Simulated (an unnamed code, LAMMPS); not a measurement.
# Glassy 44SiO2-56MgO (mol %) (83 atoms): where an added charge goes, part 3 of 4

Does an extra electron or hole in glassy 44SiO2-56MgO (mol %) (83 atoms) stay spread out, or do the atoms trap it?

unnamed code; Kohn-Sham DFT, PBE, PAW (set soft_1), plane waves.

The cell: 15 Si, 19 Mg and 49 O. The quench rate of 30 K/ps far exceeds what a furnace or splat quench reaches. The network of bonds at the start is that of the classical potential that made the cell. Only the Γ point is sampled, in a cell whose shortest periodic width is 10 Å.

So far. Step 6 (An extra electron, atoms relaxed): The relaxation converged after 3 steps, 0.00832 eV below its start, with a largest force component of 0.020 eV/Å. Step 6 (An extra electron, atoms relaxed): An extra electron, atoms relaxed: the energy stands 7.89 eV above that of the reference, with a moment of 0.90 μB.

## (7) An extra electron, levels at the relaxed geometry

A single point at the new geometry gives levels and spin density.

Contents of input.yaml:

```yaml
crystal:
  lattice:
    - [10.10244, 0.0, 0.0]
    - [0.0, 10.10244, 0.0]
    - [0.0, 0.0, 10.10244]
  atoms:
    - { symbol: Si, position: [0.92602, 0.43652, 0.13559] }
    - { symbol: Si, position: [0.4471, 0.22671, 0.88565] }
    - { symbol: Si, position: [0.98696, 0.02512, 0.67491] }
    - { symbol: Si, position: [0.65977, 0.80847, 0.12892] }
    - { symbol: Si, position: [0.22225, 0.9085, 0.25007] }
    - { symbol: Si, position: [0.06217, 0.76818, 0.50307] }
    [... 71 atom lines left out ...]
    - { symbol: O, position: [0.16562, 0.68414, 0.59408] }
    - { symbol: O, position: [0.01412, 0.44195, 0.99391] }
    - { symbol: O, position: [0.3622, 0.35073, 0.94607] }
    - { symbol: O, position: [0.81043, 0.10337, 0.06736] }
    - { symbol: O, position: [0.77172, 0.42381, 0.10599] }
    - { symbol: O, position: [0.89449, 0.39579, 0.50697] }
total_charge: -1
kpoints:
  mp_grid: { grid: [1, 1, 1] }
hamiltonian:
  xc: pbe
  pseudopotentials: { kind: paw, paw: { folder: soft_1 } }
scf:
  occupations: { method: fermi_dirac, width: 0.01 }
  lower_state_search: "off"
output:
  forces: true
  stress: true
  populations: intrinsic
  dos:
    method: { smearing: { sigma: 0.08 } }
    de: 0.1
    projected: { site_lists: { Mg: [Mg], O: [O], Si: [Si] } }
  eigenvalues: true
  write_density: true
  write_potential: true
  volumetric_format: npy
magnetization:
  spin_polarized: true
  initial_magnetization: 1
```

Started as:

```
$ dft run input.yaml --threads 4 --pin off --max-ram 8192MiB --backend cpu --events-out ev --progress --plain --runs-dir out
```

Numbers of over 12 decimals in the logs are rounded to 6 here.

The log of the run:

```text
[...]
Crystal: 83 atoms, lattice volume = 1031.048 Å³
Basis set: ecut = 420 eV, 20005 PW (Γ), exchange–correlation on 144×144×144 points (8 copies of the dense FFT grid, shifted against one another)
Bands: 356, of which v1, the nominal top of the filled ones, is band 273 counted from 1 (272 counted from 0)
Symmetry: 1 space group operations
[...]
k-points: 1
[...]
Starting moments: Σ|m| = 1 μB on 83 of 83 sites
[...]
SCF iter   1: F=—  HF=-74014.446166 eV  |F-HF|=—  |Δ(HF+E_count)|=         —  Δρ=4.70e-2 (↑4.57e-2 ↓4.70e-2)  dr2=1.01e2  dr2_m=9.98e-3  M=1.000 μB ∫|m|=1.003 μB  β_m=1.00  ethr=3.10e-3  ⟨swp⟩=6.0  Hψ=3068  notcnv=0  defer=32
[...]
SCF iter   2: F=—  HF=-73995.728032 eV  |F-HF|=—  |Δ(HF+E_count)|=         —  Δρ=2.71e-2 (↑2.69e-2 ↓2.71e-2)  dr2=3.62e1  dr2_m=5.89e-4  M=0.922 μB ∫|m|=0.957 μB  β_m=0.30  ethr=3.10e-3  ⟨swp⟩=2.0  Hψ=1204  notcnv=0  defer=154
[...]
SCF iter   8: F=—  HF=-73987.388806 eV  |F-HF|=—  |Δ(HF+E_count)|=   3.07e-3  Δρ=2.65e-4 (↑2.60e-4 ↓2.65e-4)  dr2=1.61e-3  dr2_m=1.29e-4  M=0.873 μB ∫|m|=0.904 μB  β_m=0.30  ethr=1.04e-6  ⟨swp⟩=2.0  Hψ=1116  notcnv=0  defer=154
[...]
SCF iter  10: F=—  HF=-73987.391676 eV  |F-HF|=—  |Δ(HF+E_count)|=   1.90e-3  Δρ=4.50e-5 (↑4.50e-5 ↓3.64e-5)  dr2=9.31e-5  dr2_m=2.64e-6  M=0.900 μB ∫|m|=0.933 μB  β_m=0.79  ethr=1.85e-7  ⟨swp⟩=2.5  Hψ=1117  notcnv=0  defer=154
[...]
SCF iter  15: F=-73987.393838 eV  HF=-73987.393838 eV  |F-HF|=1.82e-8  |Δ(HF+E_count)|=   8.17e-8  Δρ=6.56e-7 (↑6.56e-7 ↓5.77e-7)  dr2=1.44e-8  dr2_m=1.51e-9  M=0.902 μB ∫|m|=0.936 μB  β_m=0.89  ethr=1.83e-11  ⟨swp⟩=21.5  Hψ=6319  notcnv=0
SCF iter  16: F=-73987.393838 eV  HF=-73987.393838 eV  |F-HF|=5.88e-9  |Δ(HF+E_count)|=   2.84e-8  Δρ=5.91e-7 (↑5.37e-7 ↓5.91e-7)  dr2=1.01e-8  dr2_m=1.00e-10  M=0.901 μB ∫|m|=0.936 μB  ethr=2.64e-12  ⟨swp⟩=6.0  Hψ=3839  notcnv=0
SCF 1 converged in 16 iterations: F = -73987.393838 eV  dr2 = 1.01e-8
[...]
SCF converged after 16 iterations
Magnetization: 0.9015 μB (272.9507 up, 272.0493 down)
Absolute magnetization: 0.9380 μB (∫|ρ↑−ρ↓|, with the PAW one-centre terms)
[...]
Per-site moments (μB) at R_I (Å): [(0.000764667, 0.656871), (0.00102315, 0.665308), (0.000866093, 0.662782), (0.00169628, 0.664372), (0.0019265, 0.672056), [...]
Free energy (F): -73987.393838 eV
[...]
Internal energy: -73987.389911 eV  (E = F + TS)
E sigma→0 (E₀):  -73987.391874 eV
Entropy (-TS):   -0.003927 eV (-0.047 meV/atom)
Fermi energy:    7.877261 eV
[...]
Σ components = -73987.393838   (vs F -73987.393838, Δ=0.00e0)
--- Forces (eV/Å), atoms counted from 1 ---
  atom   1  Si     0.00003284    -0.00500473    -0.00602599
  atom   2  Si    -0.00048071     0.01026477    -0.00769461
  atom   3  Si    -0.00834866     0.01096328    -0.00103300
  atom   4  Si     0.00220923     0.00397600     0.00641897
[...]
atom  83  O     -0.00045403     0.00557811    -0.00224508
  max |Σ_I F_I| component: 2.16e-5 eV/Å
--- Stress (GPa, compression-positive) ---
       -0.899226       1.348787       0.202910
        1.348786      -0.101683       0.058414
        0.202909       0.058416      -0.922266
  P = ⅓ Tr σ = -0.6411 GPa (-6.411 kbar)
--- Band table (eV) ---
[...]
--- intrinsic populations: 83 sites ---
  site symbol       q [e]    m [muB]
     0     Si      2.4851     0.0070
     1     Si      2.4976     0.0060
     2     Si      2.5236     0.0051
[...]
82      O      7.5594     0.0054
  spilling = 0.000000 (of n_electrons = 545.000000)
```

Elapsed: 27 s, on 4 threads of Intel Xeon Platinum 8488C (Sapphire Rapids), shared host; peak memory 2.2 GiB; 1.7 min of CPU time.

An extra electron, levels at the relaxed geometry: the energy stands 7.89 eV above that of the reference, with a moment of 0.90 μB.

The levels nearest the highest filled one (over half full), pooled over k-points and spins:

| level less the highest filled one (eV) | occupation |
| --- | --- |
| -3.50 | 1 |
| -3.48 | 1 |
| -3.48 | 1 |
| 0 | 0.951 |
| 0.0592 | 0.049 |
| 1.93 | 0 |
| 1.99 | 0 |
| 2.00 | 0 |

Spin density in the ac plane at fractional y = 0.037, with atoms of Si and Mg and O within 0.2 Å of it.

Ten even steps from '_' (-0.35 × 1e-3 e/Å³) to '@' (6.33 × 1e-3 e/Å³), each cell a mean:
```
::--======--::::..__::--..__::----======--::..........::
::::----::........____..__..::------------::::..........
..::::::..::..::::........::--::::::::::::::....________
__..::........::--------------::..____........__________
__....______..::--==========--..________........________
....__....____..::------==--::..________..::::..________
..____++@@==__....::::::::::::....____....::::::........
..____--**--__............::::::..........::::::........
....__________......________........................____
..::....______....____--==..__....................______
..::::::..........__..**%%::__....................____..
..::::::..........____....____..........................
::::::::::......::..________..::::::............::::::::
::::::::::::::--::::......::::----::::::::........::::::
::::::::::------::........::--------::::::..____....::::
::::::::------::..______....::::::::::::..________..::::
::::::::::----::..________..::::::........________....::
::::........::..__________........____......______..::::
::..__________....______..::::....________..........::::
::..__::++::__..::::..::::::::::..................::::::
::..__::--..__..::--------------::::::::..________..::::
::::__________..::::::::------------==--..________..::--
----::......::::::........::----======--..________..::--
--------------::..____..__..::--======--::..______..::::
```
Columns run along a (10.1 Å), rows up along c (10.1 Å). Atoms in or near the plane, at fractional coordinates: Si at (0.99, 0.67), Mg at (0.19, 0.89), Mg at (0.23, 0.52), O at (0.15, 0.70), O at (0.15, 0.16), O at (0.42, 0.56).

## (8) Neutral at the geometry of the electron

The neutral cell at the new geometry gives the energy of that geometry without the charge.

input.yaml, the sections that differ from step 7:

```yaml
crystal:
  lattice:
    - [10.10244, 0.0, 0.0]
    - [0.0, 10.10244, 0.0]
    - [0.0, 0.0, 10.10244]
  atoms:
    [... the 83 atom lines of step 7 ...]
scf:
  occupations: { method: fixed }
output:
  forces: true
  stress: true
  populations: intrinsic
  dos:
    method: { smearing: { sigma: 0.08 } }
    de: 0.1
    projected: { site_lists: { Mg: [Mg], O: [O], Si: [Si] } }
  eigenvalues: true
# kpoints, hamiltonian: as in step 7
# total_charge: removed
# magnetization: removed
```

The log of the run:

```text
[...]
Crystal: 83 atoms, lattice volume = 1031.048 Å³
Basis set: ecut = 420 eV, 20005 PW (Γ), exchange–correlation on 144×144×144 points (8 copies of the dense FFT grid, shifted against one another)
Bands: 355, of which v1, the nominal top of the filled ones, is band 272 counted from 1 (271 counted from 0)
Symmetry: 1 space group operations
[...]
k-points: 1
[...]
SCF iter   1: F=—  HF=-74024.755065 eV  |F-HF|=—  |Δ(HF+E_count)|=         —  Δρ=9.69e-2  dr2=1.08e2  ethr=3.10e-3  ⟨swp⟩=5.0  Hψ=1283  notcnv=0  defer=80
[...]
SCF iter  11: F=—  HF=-73995.281391 eV  |F-HF|=—  |Δ(HF+E_count)|=   8.84e-8  Δρ=8.15e-6  dr2=6.05e-7  ethr=9.13e-10  ⟨swp⟩=2.0  Hψ=475  notcnv=0  defer=77
SCF iter  12: F=-73995.281391 eV  HF=-73995.281391 eV  |F-HF|=6.12e-8  |Δ(HF+E_count)|=   4.71e-7  Δρ=2.03e-6  dr2=4.73e-8  ethr=1.84e-11  ⟨swp⟩=17.0  Hψ=2344  notcnv=0
SCF 1 converged in 12 iterations: F = -73995.281391 eV  dr2 = 4.73e-8
[...]
SCF converged after 12 iterations
Free energy (F): -73995.281391 eV
[...]
Internal energy: -73995.281391 eV  (E = F + TS)
E sigma→0 (E₀):  -73995.281391 eV
Fermi energy:    4.424533 eV
[...]
Σ components = -73995.281391   (vs F -73995.281391, Δ=0.00e0)
--- Forces (eV/Å), atoms counted from 1 ---
  atom   1  Si    -0.06625213    -0.04343471    -0.00516827
  atom   2  Si     0.02577608     0.07399120    -0.08951585
  atom   3  Si    -0.01848844     0.06488348    -0.05710665
  atom   4  Si     0.01799257    -0.10293368     0.13091326
[...]
atom  83  O      0.00190792     0.02664108     0.00295630
  max |Σ_I F_I| component: 8.69e-5 eV/Å
--- Stress (GPa, compression-positive) ---
       -1.259928       1.378292       0.198134
        1.378291      -0.365125       0.100821
        0.198133       0.100823      -1.248733
  P = ⅓ Tr σ = -0.9579 GPa (-9.579 kbar)
--- Band table (eV) ---
[...]
--- intrinsic populations: 83 sites ---
  site symbol       q [e]
     0     Si      2.4763
     1     Si      2.4897
     2     Si      2.5167
[...]
82      O      7.5523
  spilling = 0.000000 (of n_electrons = 544.000000)
```

Wall time 9.8 s (4 threads); peak memory 1.5 GiB; 36 s of CPU time.

Neutral at the geometry of the electron: the energy stands 0.00660 eV above that of the reference.

## (9) An extra hole, atoms held

The electron count changes by one with the atoms held: a vertical process, on a uniform background, with spin and a narrow Fermi–Dirac smearing. Its energy against the neutral cell hangs on the program's zero of potential.

Edit input.yaml of step 8 so:

```diff
@@ -6,3 +6,4 @@
   atoms:
-    [... the 83 atom lines of step 7 ...]
+    [... the 83 atom lines of step 4 ...]
+total_charge: 1
 kpoints:
@@ -13,3 +14,4 @@
 scf:
-  occupations: { method: fixed }
+  occupations: { method: fermi_dirac, width: 0.01 }
+  lower_state_search: "off"
 output:
@@ -23 +25,7 @@
   eigenvalues: true
+  write_density: true
+  write_potential: true
+  volumetric_format: npy
+magnetization:
+  spin_polarized: true
+  initial_magnetization: 1
```

The log of the run:

```text
[...]
Crystal: 83 atoms, lattice volume = 1031.048 Å³
Basis set: ecut = 420 eV, 20005 PW (Γ), exchange–correlation on 144×144×144 points (8 copies of the dense FFT grid, shifted against one another)
Bands: 355, of which v1, the nominal top of the filled ones, is band 272 counted from 1 (271 counted from 0)
Symmetry: 1 space group operations
[...]
k-points: 1
[...]
Starting moments: Σ|m| = 1 μB on 83 of 83 sites
[...]
SCF iter   1: F=—  HF=-74032.466221 eV  |F-HF|=—  |Δ(HF+E_count)|=         —  Δρ=5.27e-2 (↑4.99e-2 ↓5.27e-2)  dr2=1.22e2  dr2_m=6.75e-1  M=1.000 μB ∫|m|=1.055 μB  β_m=1.00  ethr=3.10e-3  ⟨swp⟩=6.0  Hψ=3019  notcnv=0  defer=32
[...]
SCF iter   2: F=—  HF=-74009.477642 eV  |F-HF|=—  |Δ(HF+E_count)|=         —  Δρ=3.32e-2 (↑2.90e-2 ↓3.32e-2)  dr2=4.49e1  dr2_m=7.09e-1  M=0.805 μB ∫|m|=0.946 μB  β_m=0.30  ethr=3.10e-3  ⟨swp⟩=2.0  Hψ=1203  notcnv=0  defer=154
[...]
SCF iter   9: F=—  HF=-73999.440157 eV  |F-HF|=—  |Δ(HF+E_count)|=   3.42e-2  Δρ=6.72e-3 (↑2.48e-3 ↓6.72e-3)  dr2=7.38e-1  dr2_m=1.26e-1  M=0.929 μB ∫|m|=1.023 μB  β_m=0.30  ethr=2.34e-4  ⟨swp⟩=2.0  Hψ=570  notcnv=0  defer=152
[...]
SCF iter  11: F=—  HF=-73999.451846 eV  |F-HF|=—  |Δ(HF+E_count)|=   1.05e-1  Δρ=5.19e-3 (↑2.06e-3 ↓5.19e-3)  dr2=5.41e-1  dr2_m=6.30e-2  M=0.991 μB ∫|m|=1.085 μB  β_m=0.17  ethr=1.36e-4  ⟨swp⟩=2.0  Hψ=830  notcnv=0  defer=152
[...]
SCF iter  32: F=-73999.482028 eV  HF=-73999.482028 eV  |F-HF|=6.62e-9  |Δ(HF+E_count)|=  2.04e-10  Δρ=6.75e-7 (↑1.29e-7 ↓6.75e-7)  dr2=8.92e-9  dr2_m=9.86e-10  M=1.000 μB ∫|m|=1.100 μB  β_m=0.26  ethr=6.81e-12  ⟨swp⟩=6.0  Hψ=3209  notcnv=0
SCF iter  33: F=-73999.482028 eV  HF=-73999.482028 eV  |F-HF|=2.66e-9  |Δ(HF+E_count)|=  3.35e-10  Δρ=4.37e-7 (↑8.94e-8 ↓4.37e-7)  dr2=3.57e-9  dr2_m=4.50e-10  M=1.000 μB ∫|m|=1.100 μB  ethr=1.64e-12  ⟨swp⟩=5.0  Hψ=2995  notcnv=0
SCF 1 converged in 33 iterations: F = -73999.482028 eV  dr2 = 3.57e-9
[...]
SCF converged after 33 iterations
Magnetization: 1.0000 μB (272.0000 up, 271.0000 down)
Absolute magnetization: 1.0999 μB (∫|ρ↑−ρ↓|, with the PAW one-centre terms)
[...]
Per-site moments (μB) at R_I (Å): [(-0.00112517, 0.656449), (7.722623931915429e-7, 0.664663), (-0.000393075, 0.662493), (-2.2104656387250495e-5, 0.663665), (-0.000135439, 0.671544), [...]
Free energy (F): -73999.482028 eV
[...]
Internal energy: -73999.468520 eV  (E = F + TS)
E sigma→0 (E₀):  -73999.475274 eV
Entropy (-TS):   -0.013509 eV (-0.163 meV/atom)
Fermi energy:    4.054806 eV
[...]
Σ components = -73999.482028   (vs F -73999.482028, Δ=0.00e0)
--- Forces (eV/Å), atoms counted from 1 ---
  atom   1  Si     0.75347688     0.35173059     0.04846707
  atom   2  Si    -0.12251368    -0.04210303     0.01452406
  atom   3  Si     0.39917091    -0.16152592    -0.01222695
  atom   4  Si    -0.15136289     0.08381217     0.01492313
[...]
atom  83  O     -0.05227775     0.07252160     0.06083633
  max |Σ_I F_I| component: 2.25e-5 eV/Å
--- Stress (GPa, compression-positive) ---
       -0.412659       1.222051       0.190592
        1.222049       0.291284       0.041677
        0.190592       0.041678      -0.431024
  P = ⅓ Tr σ = -0.1841 GPa (-1.841 kbar)
--- Band table (eV) ---
[...]
--- intrinsic populations: 83 sites ---
  site symbol       q [e]    m [muB]
     0     Si      2.4537    -0.0094
     1     Si      2.4847    -0.0001
     2     Si      2.5051    -0.0044
[...]
82      O      7.5235     0.0390
  spilling = 0.000000 (of n_electrons = 543.000000)
```

It took 37 s on 4 threads; peak memory 2.2 GiB.

An extra hole, atoms held: the energy stands 4.19 eV below that of the reference, with a moment of 1.00 μB.

The levels nearest the highest filled one (over half full), pooled over k-points and spins:

| level less the highest filled one (eV) | occupation |
| --- | --- |
| -0.110 | 1 |
| -0.0377 | 0.991 |
| -0.033 | 0.985 |
| 0 | 0.712 |
| 0.0169 | 0.312 |
| 3.93 | 0 |
| 3.94 | 0 |
| 5.89 | 0 |

Spin density in the ac plane at fractional y = 0.037, with atoms of Si and Mg and O within 0.2 Å of it.

Ten even steps from '0' (-0.06 × 1e-2 e/Å³) to '9' (3.26 × 1e-2 e/Å³), each cell a mean:
```
0000000000000000000000000000
0000000000000000000000000000
0000000000000000000000000011
1000000000000000000000000164
0000000000000000010000000033
0000000000000000011000000000
0001400000000000000000000000
0001400000000000000000000000
0000000000000000000000000000
0000000000010000000000001100
0000000000011000000000000000
0000000000001000000000000000
0000000000000000000000000000
0000000000000000000000000000
0000000000000000000000000000
0000000000000000000000000000
0000000000000000000000000000
0000000000000000000000000000
0000120000000000000000000000
0001792000000000000000000000
0012572000000000000000000000
0000000000000000000000000000
0000000000000000000000000000
0000000000000000000000000000
```
Columns run along a (10.1 Å), rows up along c (10.1 Å). Atoms in or near the plane, at fractional coordinates: Si at (0.99, 0.67), Mg at (0.19, 0.89), Mg at (0.23, 0.52), O at (0.15, 0.70), O at (0.15, 0.16), O at (0.42, 0.56).

## (10) An extra hole, atoms relaxed

The atoms now respond to the charge; the energy gained comes from screening by the atoms, from trapping if the charge localises, and from any strain left in the reference.

Input and log are left out; they have the form of those shown for this kind of step.

Run time: 4.1 min. Hardware: 4 threads of Intel Xeon Platinum 8488C (Sapphire Rapids), shared host; peak memory 2.2 GiB.

The relaxation converged after 15 steps, 0.176 eV below its start, with a largest force component of 0.026 eV/Å.

An extra hole, atoms relaxed: the energy stands 4.37 eV below that of the reference, with a moment of 1.00 μB.

(Part 3 of 4 ends here.)

[Logs are printed without paths, hosts, clocks, repeated set-up lines and the standing remarks that a program may print on its own settings, such as how far it seeks lower states.]

[Hosts, paths, dates, database ids (printed as entryN), source tags and the programs' standing remarks are cut or masked in the printed files.]
